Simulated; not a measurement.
# V2Mo in the C11b ordering: electron–phonon coupling and resistivity, part 2 of 3

Aim: how strongly do electrons couple to phonons in V2Mo in the C11b ordering, and what resistivity does that give? The first relaxation steps of the session are not shown, so no cell shown is the starting entry, unless a step says so.

DFT PBE, scalar-relativistic, plane waves, PAW; PAW set soft_1.

So far. Step 2 (Relaxing tightly for phonons): The largest force is now 2.8e-4 eV/Å and the largest stress component 9.5e-4 GPa, small enough for phonons. Step 3 (Resistivity: q 2×2×2, k 8×8×8, scattering 12×12×12): The run stops because a mode is imaginary on the scattering mesh, where no scattering rate is defined; denser k meshes, other smearings and, between solved wavevectors, finer q meshes show whether the instability is real. The relaxed cell has a = 3.047, c = 9.137 Å (conventional setting).

The structure was built from a prototype and need not be the compound's stable phase.

## Step 4: Electron–phonon run: Fermi–Dirac smearing of 0.25 eV

A wider smearing, here an electronic temperature near 2,900 K, can hold a lattice whose soft mode comes from sharp features of the Fermi surface; what follows then describes hot electrons.

Contents of input.yaml:

```yaml
crystal:
  lattice:
    - [3.0467740872, 0.0, 0.0]
    - [0.0, 3.0467740872, 0.0]
    - [1.5233870436, 1.5233870436, 4.5685050552]
  atoms:
    - { symbol: Mo, position: [0.0, 0.0, 0.0] }
    - { symbol: V, position: [0.6664323616, 0.6664323616, 0.6671352769] }
    - { symbol: V, position: [0.3335676384, 0.3335676384, 0.3328647231] }
kpoints:
  mp_grid: { grid: [8, 8, 8] }
hamiltonian:
  xc: pbe
  pseudopotentials: { kind: paw, paw: { folder: soft_1 } }
scf:
  occupations: { method: fermi_dirac, width: 0.25 }
output:
  eigenvalues: true
phonons:
  method: dfpt
  qmesh: [2, 2, 2]
  temperatures: { t_max: 1000, t_step: 50 }
  qpath:
    path:
      - [[0.0, 0.0, 0.0], [0.5, 0.5, 0.5], [0.5, 0.5, 0.75], [0.5, 0.0, 0.5], [0.0, 0.0, 0.0], [0.0, 0.0, 0.5], [0.44440416, 0.0, 0.72220208]]
      - [[0.55559584, 0.0, 0.27779792], [0.0, 0.0, 0.0]]
      - [[0.5, 0.5, 0.5], [0.55559584, 0.44440416, 0.5]]
      - [[0.44440416, 0.44440416, 0.94440416], [0.0, 0.0, 0.5]]
    npoints: 10
  electrical_resistivity:
    mesh: [12, 12, 12]
    temperatures: [20.0, 50.0, 77.0, 100.0, 150.0, 200.0, 300.0, 400.0, 600.0, 800.0]
```

Command:

```bash
$ dft run input.yaml --threads 4 --pin off --max-ram 12288MiB --backend cpu --events-out ev --progress --plain --runs-dir out
```

Numbers of over 12 decimals in the logs are rounded to 6 here.

The program printed:

```text
Warning: phonons: the dynamical matrix that this run interpolates holds no multipole term above the dipole-dipole one, and a site of this crystal is no centre of inversion, so its interpolated transverse optical and acoustic branches and sound speeds can stay off near Gamma, and the density of states and the thermodynamics with them. What a run solves at a wave vector of phonons.qpoints, Gamma apart, where the deck admits one, is free of this, and under fd what a larger phonons.supercell samples
band count auto-derived: 26 (N_el = 40.0; filled up to band 20; 24 by the electrons, moments and atoms)
[...]
Crystal: 3 atoms, lattice volume = 42.409 Å³
Basis set: ecut = 420 eV, 787 PW (Γ), exchange–correlation on 72×72×72 points (8 copies of the dense FFT grid, shifted against one another)
Bands: 26, of which v1, the nominal top of the filled ones, is band 20 counted from 1 (19 counted from 0)
Symmetry: 16 space group operations
k-points: 59 of 512
[...]
SCF iter   1: F=—  HF=-10787.721348 eV  |F-HF|=—  |Δ(HF+E_count)|=         —  Δρ=2.21e-1  dr2=5.07e1  ethr=3.10e-3  ⟨swp⟩=4.1  Hψ=4913  notcnv=0
[...]
SCF iter   2: F=—  HF=-10782.613781 eV  |F-HF|=—  |Δ(HF+E_count)|=    5.11e0  Δρ=9.97e-2  dr2=1.04e1  ethr=3.10e-3  ⟨swp⟩=4.9  Hψ=9530  notcnv=0
automatic band count: the SCF goes on with 32 bands, as 26 were too few: they end inside the smearing window of the response
SCF iter   3: F=—  HF=-10781.561457 eV  |F-HF|=—  |Δ(HF+E_count)|=    1.05e0  Δρ=3.61e-2  dr2=9.73e-1  ethr=3.10e-3  ⟨swp⟩=2.0  Hψ=3831  notcnv=0
[...]
SCF iter  12: F=-10781.485386 eV  HF=-10781.485386 eV  |F-HF|=0.00e0  |Δ(HF+E_count)|=  1.82e-12  Δρ=3.51e-8  dr2=6.88e-13  ethr=1.00e-12  ⟨swp⟩=4.1  Hψ=5552  notcnv=0
SCF 1 converged in 12 iterations: F = -10781.485386 eV  dr2 = 6.88e-13
[...]
iter 1 solved again at ethr=1.16e-8 eV; its pass at ethr=3.10e-3 eV (dr2=4.62e-6 eV) is discarded
[...]
SCF iter   8: F=-10781.485382 eV  HF=-10781.485382 eV  |F-HF|=1.82e-12  |Δ(HF+E_count)|=  1.82e-12  Δρ=3.77e-9  dr2=9.11e-15  ethr=1.00e-12  ⟨swp⟩=1.0  Hψ=3304  notcnv=0
SCF 2 converged in 8 iterations: F = -10781.485382 eV  dr2 = 9.11e-15
phonons: the bands overlap, so this run is a metal and interpolates without the dipole-dipole term. If the crystal is really an insulator or semiconductor, its LO-TO splitting is missing
NSCF: frozen V_eff on 59 k-points
[...]
DFPT response loops at q = (0, 0, 0) (fractional): preconditioner auto → Kerker (q_TF=auto, 2.702 Å⁻¹) (partly filled bands, converged f_vac=0.000); β = 1.00, the filter's whole step (`scf.mixing.beta` (0.50) is not read by the response loops under this deck's `scf.mixing.preconditioner`; to damp them name `kerker` or `kerker_dos`, under which they read `scf.mixing.beta`, and type it under 1.00, their step now; both keys bind the ground state too); Broyden in place of MSR1
[...]
Bands: 32, of which v1, the nominal top of the filled ones, is band 20 counted from 1 (19 counted from 0)
SCF iter   1: F=—  HF=-10787.721645 eV  |F-HF|=—  |Δ(HF+E_count)|=         —  Δρ=2.21e-1  dr2=5.07e1  ethr=3.10e-3  ⟨swp⟩=5.0  Hψ=6533  notcnv=0
[...]
SCF iter  12: F=-10781.485386 eV  HF=-10781.485386 eV  |F-HF|=3.64e-12  |Δ(HF+E_count)|=  3.64e-12  Δρ=3.98e-8  dr2=7.05e-13  ethr=1.00e-12  ⟨swp⟩=2.0  Hψ=3323  notcnv=0
SCF 3 converged in 12 iterations: F = -10781.485386 eV  dr2 = 7.05e-13
[...]
SCF converged after 12 iterations
Free energy (F): -10781.485386 eV
[...]
Internal energy: -10780.827866 eV  (E = F + TS)
E sigma→0 (E₀):  -10781.156626 eV
Entropy (-TS):   -0.657520 eV (-219.173 meV/atom)
Fermi energy:    18.209196 eV
[...]
--- Band table (eV; the first three rows and the last of 59) ---
  k-point 0: bands = [... 16 lower, 16.2234, 18.1110, 18.1110, 18.1410, 19.6679, 19.6679, 19.7215, 19.7215, ... 8 higher]
  k-point 1: bands = [... 16 lower, 16.5107, 18.0888, 18.0888, 18.1967, 19.1274, 19.1274, 20.3049, 20.3426, ... 8 higher]
  k-point 2: bands = [... 16 lower, 17.1286, 18.0312, 18.0312, 18.3613, 18.7242, 18.7242, 19.8897, 19.9223, ... 8 higher]
  k-point 58: bands = [... 16 lower, 16.8531, 17.0061, 17.0061, 18.9240, 18.9240, 20.4685, 20.5241, 20.6648, ... 8 higher]
[...]
ASR residual: 4.730e-3 → 0.000e0 eV/Å²; symmetrization residual: 2.139e-7 eV/Å²
  ASR residual per site (eV/Å²): 3.24e-3 4.73e-3 4.73e-3
  Γ frequencies (cm⁻¹): 0.00 0.00 0.00 210.85 210.85 223.81 223.81 260.10 278.71
--- Phonons (arbitrary-q DFPT): 4 irreducible q on the 2×2×2 mesh ---
[...]
interpolated dispersion: 94 rows × 9 modes
[...]
zero-point energy: 0.116101 eV/cell   skipped modes (ω ≤ 0): 3   left out of the sums: 4.92e-5 of the cell's modes: C_V's classical limit lies that fraction below 3 k_B per atom; for a crystal, a wire or a layer, F and S can be off by more, and a phonons.interpolated_qmesh denser along its periods is the remedy for the sampling
--- Electrical resistivity: potentials and phonons of a 2×2×2 supercell ---
  scattering by harmonic phonons alone, with no dipole-dipole term; scattering by other electrons, impurities, surfaces and spin disorder is left out, and so is spin–orbit coupling
  the resistivity is that of a variational response, whose dependence on the energy is improved iteratively
  at the Fermi level of each mesh (of a tensor a third of its trace):
           mesh   spin    states/(eV spin)  plasma energy (eV)         λ      λ_tr    ħω_log (meV)
       12×12×12                     1.9326              6.9293    0.6895    0.6067          18.769
          6×6×6                     1.9919              6.6980    0.7584    0.6602          17.356
          3×3×3                    23.6021              7.0210    1.6427    9.6410          15.265
  resistivity on the deck's mesh, µΩ·cm:
     T (K)       trace/3  mesh converged            xx            yy            zz    lowest order   relaxation time
     20.00     7.4653e-3              no     6.1540e-3     6.1541e-3     1.0088e-2       2.0603e-2         1.2763e-2
     50.00     2.7936e-1              no     2.4706e-1     2.4706e-1     3.4394e-1       4.4188e-1         3.1622e-1
     77.00      1.1724e0              no      1.0456e0      1.0456e0      1.4260e0        1.5267e0          1.2483e0
    100.00      2.3464e0              no      2.0963e0      2.0963e0      2.8465e0        2.7816e0          2.4610e0
    150.00      5.3264e0              no      4.7624e0      4.7624e0      6.4544e0        5.7662e0          5.5312e0
    200.00      8.2601e0              no      7.3855e0      7.3855e0      1.0009e1        8.6958e0          8.5537e0
    300.00      1.3638e1              no      1.2193e1      1.2193e1      1.6528e1        1.4208e1          1.4102e1
    400.00      1.8590e1              no      1.6622e1      1.6622e1      2.2525e1        1.9434e1          1.9218e1
    600.00      2.7866e1              no      2.4940e1      2.4940e1      3.3716e1        2.9553e1          2.8812e1
    800.00      3.6608e1              no      3.2837e1      3.2837e1      4.4149e1        3.9554e1          3.7869e1
  mean free path at 20 K (of a tensor a third of its trace): 19247 nm by what each carries, 7408 by the Fermi surface alone
  Hall coefficient in a weak field at 20 K (a third of the trace): (none: it, or that of a finer mesh, parts from a neighbouring mesh's by over half of the finer one's) (as a tensor it moves by 105.6 % between the two finest meshes); by each state's relaxation time: -6.788e-11 m³/C; by a constant relaxation time: 1.263e-10 m³/C
[...]
the resistivity times a path that all electrons share, by the Fermi surface of the deck's mesh alone (a third of the trace): 5.357e-16 Ω·m²
  not converged in the mesh (λ; λ_tr; the resistivity at 20 K by 59.29 %; the resistivity at 50 K by 47.90 %; the resistivity at 77 K by 48.83 %; the resistivity at 100 K by 48.73 %; the resistivity at 150 K by 48.72 %; the resistivity at 200 K by 48.18 %; the resistivity at 300 K by 46.88 %; the resistivity at 400 K by 45.32 %; the resistivity at 600 K by 42.47 %; the resistivity at 800 K by 40.26 %): between neighb [...]
  vibrations of 8 cells: unjudged by the run; compare a larger repeat
  the changes of the potential over all sites missed a rigid shift's by 0.00 % (the site terms' by 0.06 %)
  between the force constants' wavevectors the phonons are obtained by Fourier interpolation alone: along a vector of fewer than three repeats the shortest translation of the supercell is 6.094 Å, and under 7.500 Å the phonon self-energy is left out by default: enlarge phonons.supercell (under dfpt, phonons.qmesh)
```

Wall time 2.6 min (4 threads of Intel Xeon Platinum 8488C (Sapphire Rapids), shared host); peak memory 1.7 GiB.

Numbers from this step:

```
zero point energy                                                              : 0.1161 eV/cell
share of imaginary modes in the plain interpolation between solved wavevectors : 0
highest frequency, solved or plainly interpolated                              : 288.5 cm⁻¹
Debye temperature (second moment)                                              : 398 K
resistivity at 300 K                                                           : 13.64 μΩ cm, mean of the axes
coupling constant λ                                                            : 0.6895
density of states at the Fermi level                                           : 1.933 states/eV a spin and cell
log mean phonon energy ħω_log                                                  : 18.77 meV
transport coupling constant λ_tr                                               : 0.6048, 0.6048, 0.6105 (xx, yy, zz)
Drude plasma energy                                                            : 7.254, 7.254, 6.23 eV (xx, yy, zz)
resistivity times mean free path                                               : 4.964, 4.964, 6.144 × 10⁻¹⁶ Ω m² (xx, yy, zz)
second-moment phonon energy ħω₂                                                : 23.68 meV, from the broadened α²F curve
```

Solved on the 2×2×2 mesh alone; all other wavevectors are interpolated. Phonon branches along the path, in cm⁻¹:

| point | branch 1 | branch 2 | branch 3 | branch 4 | branch 5 | branch 6 | branch 7 | branch 8 | branch 9 |
| --- | --- | --- | --- | --- | --- | --- | --- | --- | --- |
| Γ | 0 | 0 | 0 | 211 | 211 | 224 | 224 | 260 | 279 |
| halfway | 115 | 145 | 181 | 210 | 216 | 234 | 248 | 252 | 262 |
| X | 181 | 202 | 206 | 230 | 234 | 236 | 244 | 248 | 260 |
| halfway | 181 | 202 | 205 | 231 | 234 | 237 | 240 | 252 | 259 |
| P | 181 | 204 | 204 | 234 | 235 | 235 | 237 | 256 | 256 |
| halfway | 166 | 186 | 196 | 215 | 218 | 229 | 253 | 256 | 260 |
| N | 150 | 154 | 176 | 196 | 207 | 220 | 258 | 267 | 272 |
| halfway | 70 | 88 | 165 | 198 | 210 | 234 | 234 | 263 | 273 |
| Γ | 0 | 0 | 0 | 211 | 211 | 224 | 224 | 260 | 279 |
| halfway | 36 | 36 | 123 | 154 | 154 | 258 | 262 | 262 | 280 |
| M | 86 | 86 | 91 | 91 | 187 | 246 | 278 | 278 | 281 |
| halfway | 120 | 142 | 145 | 151 | 194 | 245 | 250 | 257 | 286 |
| S | 156 | 157 | 187 | 201 | 204 | 207 | 251 | 260 | 280 |
| jump to S0 | 156 | 157 | 187 | 201 | 204 | 207 | 251 | 260 | 280 |
| halfway | 72 | 78 | 178 | 203 | 222 | 227 | 231 | 262 | 272 |
| Γ | 0 | 0 | 0 | 211 | 211 | 224 | 224 | 260 | 279 |
| jump to X | 181 | 202 | 206 | 230 | 234 | 236 | 244 | 248 | 260 |
| halfway | 180 | 202 | 205 | 229 | 234 | 235 | 244 | 248 | 261 |
| R | 180 | 204 | 204 | 228 | 232 | 232 | 246 | 248 | 261 |
| jump to G | 180 | 204 | 204 | 228 | 232 | 232 | 246 | 248 | 261 |
| halfway | 159 | 159 | 167 | 178 | 205 | 244 | 247 | 253 | 272 |
| M | 86 | 86 | 91 | 91 | 187 | 246 | 278 | 278 | 281 |

The phonon branches as a text plot (rows in cm⁻¹; labels by their first letter):

```
    282 |**                   *   *************      **        **
    270 |  ***            ********     *  **   ******     ******
    258 |*******  ***********   ********   *  ***  *******  **
    246 |    *******  ***    *       *  *******        **********
    234 |  **************      **** *       **   ****  ** **
    222 |******* **    ********    *           **  **** ***
    210 |******** ***    ***********         *********** ****
    198 |      ********** ********  *       * *****    ***** *
    186 |     * *  ***   **  * *        **** * **      *  **  ***
    174 |        **   *******        *                  *****
    162 |      **        **     *      *    ***            ***
    150 |    **            ***        *     ****   *         *
    138 |      *                           *                 **
    126 |    *                        **   **   *             *
    114 |   * *               *           **     *  *          *
    102 |                      * *      * *                    **
     90 |   **                 **        *        *             *
     78 |  *                         *  *            *
     66 |  **                   * *                *
     54 |                        *     *           *
     42 | **                     *                  * *
     30 | *                       *** *              *
     18 | *                       ** *                *
      6 |*                         **
         Γ         X P      N       Γ   M     S|S    Γ|R|G      M
```

The Eliashberg function α²F by phonon energy; read off at these points:

| phonon energy (meV) | α²F | α²F tr |
| --- | --- | --- |
| 0.1 | 0 | 0 |
| 1.0 | 3.0e-4 | 0 |
| 2.1 | 0.005 | 5.0e-4 |
| 2.9 | 0.0125 | 0.0014 |
| 4.0 | 0.0213 | 0.0032 |
| 4.9 | 0.0272 | 0.0052 |
| 6.0 | 0.0351 | 0.0089 |
| 6.8 | 0.0419 | 0.0125 |
| 7.7 | 0.052 | 0.0176 |
| 8.8 | 0.0632 | 0.0255 |
| 9.6 | 0.0707 | 0.0328 |
| 10.8 | 0.082 | 0.0451 |
| 11.6 | 0.0857 | 0.0525 |
| 12.7 | 0.0909 | 0.0631 |
| 13.5 | 0.102 | 0.0751 |
| 14.4 | 0.110 | 0.0844 |
| 15.5 | 0.123 | 0.0969 |
| 16.3 | 0.139 | 0.110 |
| 17.5 | 0.158 | 0.127 |
| 18.3 | 0.194 | 0.155 |
| 19.4 | 0.225 | 0.191 |
| 20.2 | 0.171 | 0.166 |
| 21.4 | 0.161 | 0.163 |
| 22.2 | 0.168 | 0.167 |
| 23.0 | 0.229 | 0.215 |
| 24.2 | 0.359 | 0.363 |
| 25.0 | 0.492 | 0.489 |
| 25.3 | 0.506 | 0.482 |
| 26.1 | 0.404 | 0.411 |
| 26.7 | 0.503 | 0.569 |
| 26.9 | 0.458 | 0.537 |
| 28.1 | 0.527 | 0.616 |
| 28.3 | 0.622 | 0.722 |
| 28.9 | 0.490 | 0.577 |
| 29.7 | 0.352 | 0.408 |
| 30.3 | 0.584 | 0.650 |
| 30.9 | 0.428 | 0.511 |
| 31.7 | 0.550 | 0.612 |
| 32.0 | 0.773 | 0.826 |
| 32.8 | 0.709 | 0.737 |
| 33.7 | 0.484 | 0.499 |
| 34.8 | 0.179 | 0.198 |
| 35.6 | 0.0324 | 0.0387 |

Resistivity, by row:

| T (K) | ρ_xx (μΩ cm) | ρ_yy | ρ_zz | ρ by Ziman's lowest order, mean | ρ by relaxation times, mean | within 2 % of the coarser mesh |
| --- | --- | --- | --- | --- | --- | --- |
| 20 | 0.006154 | 0.006154 | 0.01009 | 0.0206 | 0.01276 | no |
| 50 | 0.2471 | 0.2471 | 0.3439 | 0.4419 | 0.3162 | no |
| 77 | 1.046 | 1.046 | 1.426 | 1.527 | 1.248 | no |
| 100 | 2.096 | 2.096 | 2.847 | 2.782 | 2.461 | no |
| 150 | 4.762 | 4.762 | 6.454 | 5.766 | 5.531 | no |
| 200 | 7.386 | 7.386 | 10.01 | 8.696 | 8.554 | no |
| 300 | 12.19 | 12.19 | 16.53 | 14.21 | 14.1 | no |
| 400 | 16.62 | 16.62 | 22.53 | 19.43 | 19.22 | no |
| 600 | 24.94 | 24.94 | 33.72 | 29.55 | 28.81 | no |
| 800 | 32.84 | 32.84 | 44.15 | 39.55 | 37.87 | no |

Some points of the scattering mesh along the symmetry lines, up to three branches each (those of largest λ), at most 39 rows; the frequencies are those of the scattering step, which can differ from the solved and plainly interpolated ones; single rows converge slowly. Mode couplings:

| q1 | q2 | q3 | branch | ħω (meV) | λ_q | half width (meV) |
| --- | --- | --- | --- | --- | --- | --- |
| 0.4167 | 0.4167 | 0.4167 | 3 | 25.27 | 0.0569 | 0.221 |
| 0.4167 | 0.4167 | 0.4167 | 6 | 29.93 | 0.0766 | 0.417 |
| 0.4167 | 0.4167 | 0.4167 | 9 | 31.26 | 0.111 | 0.658 |
| 0.5 | 0.1667 | 0.5833 | 1 | 19.57 | 0.098 | 0.228 |
| 0.5 | 0.1667 | 0.5833 | 3 | 23.31 | 0.0857 | 0.283 |
| 0.5 | 0.1667 | 0.5833 | 8 | 32.45 | 0.087 | 0.556 |
| 0.1667 | 0 | 0.1667 | 1 | 5.3 | 1.35 | 0.231 |
| 0.1667 | 0 | 0.1667 | 2 | 7.29 | 0.25 | 0.0807 |
| 0.1667 | 0 | 0.1667 | 7 | 29.48 | 0.0956 | 0.505 |
| 0 | 0 | 0.3333 | 1 | 6.34 | 0.491 | 0.12 |
| 0 | 0 | 0.3333 | 2 | 6.34 | 0.491 | 0.12 |
| 0 | 0 | 0.3333 | 3 | 16.3 | 0.258 | 0.417 |
| 0 | 0 | 0.5 | 1 | 10.63 | 0.682 | 0.468 |
| 0 | 0 | 0.5 | 2 | 10.63 | 0.682 | 0.468 |
| 0 | 0 | 0.5 | 3 | 11.25 | 0.152 | 0.117 |

(Continued in part 3 of 3.)

[Logs are printed without paths, hosts, clocks, repeated set-up lines and the standing remarks that a program may print on its own settings, such as how far it seeks lower states.]

[Hosts, paths, dates, database ids (printed as entryN), source tags and the programs' standing remarks are cut or masked in the printed files.]
